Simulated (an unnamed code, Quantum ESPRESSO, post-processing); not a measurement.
Entries from a set of simulations; values are calculated unless marked as measured.

```
! title: Ballistic transmission: Ti chain with one S atom in line
! method: plane-wave DFT, PBEsol, GBRV ultrasoft pseudopotentials (and 3 further levels or steps)
! program: Quantum ESPRESSO 7.5, the unnamed code and post-processing
! settings of one run: cutoff 34 Ry, smearing, Marzari-Vanderbilt smearing, smearing width 0.01 Ry, SCF threshold 1.00e-7 Ry, gbrv-pbesol-1.5 potentials, 1×1×3 k-mesh, mpi ranks 4, pools 1, omp threads 1
! notes: pwcond’s lead, cut out of the junction cell, has fewer channels than the unnamed code’s near 0.7 and 1.4 eV, so its T is in doubt there. The geometry is as built, not relaxed, and the leads are short. The chain ran without spin polarisation; chains of d metals can be magnetic.
! conductance from T at the Fermi level, a cell (G₀ = 2e²/h): 2.38 G₀
! lead channels per spin: 6.00
! the same conductance by the unnamed code: 2.20 G₀
CELL_PARAMETERS angstrom
7.50000 0.00000 0.00000
0.00000 7.50000 0.00000
0.00000 0.00000 34.01280
ATOMIC_POSITIONS crystal
Ti 0.50000 0.50000 0.00000
Ti 0.50000 0.50000 0.06762
Ti 0.50000 0.50000 0.13524
Ti 0.50000 0.50000 0.20286
Ti 0.50000 0.50000 0.27049
Ti 0.50000 0.50000 0.33811
Ti 0.50000 0.50000 0.40573
S 0.50000 0.50000 0.46619
Ti 0.50000 0.50000 0.52665
Ti 0.50000 0.50000 0.59427
Ti 0.50000 0.50000 0.66189
Ti 0.50000 0.50000 0.72951
Ti 0.50000 0.50000 0.79714
Ti 0.50000 0.50000 0.86476
Ti 0.50000 0.50000 0.93238
```

Wall times in the study that this comes from, which may hold more runs than are used here (PBEsol, Ti14S, 15 atoms), on shared hosts:

| program | run | k-mesh | cutoff | hardware | wall time |
| --- | --- | --- | --- | --- | --- |
| unnamed code | SCF and transmission | 1×1×4 | 420 eV | 4 threads of Arm Neoverse V2 | 84 s |

Each time is that of one step. Some steps read the files of earlier runs, which need not all be listed here.

[Logs are printed without paths, hosts, clocks, repeated set-up lines and the standing remarks that a program may print on its own settings, such as how far it seeks lower states.]

[Hosts, paths, dates, database ids (printed as entryN), source tags and the programs' standing remarks are cut or masked in the printed files.]

[Maps of the electrostatic potential energy from the unnamed code leave out the sawtooth potential of an applied field or a dipole correction, so their vacuum need not be flat; planar profiles and work functions include it.]
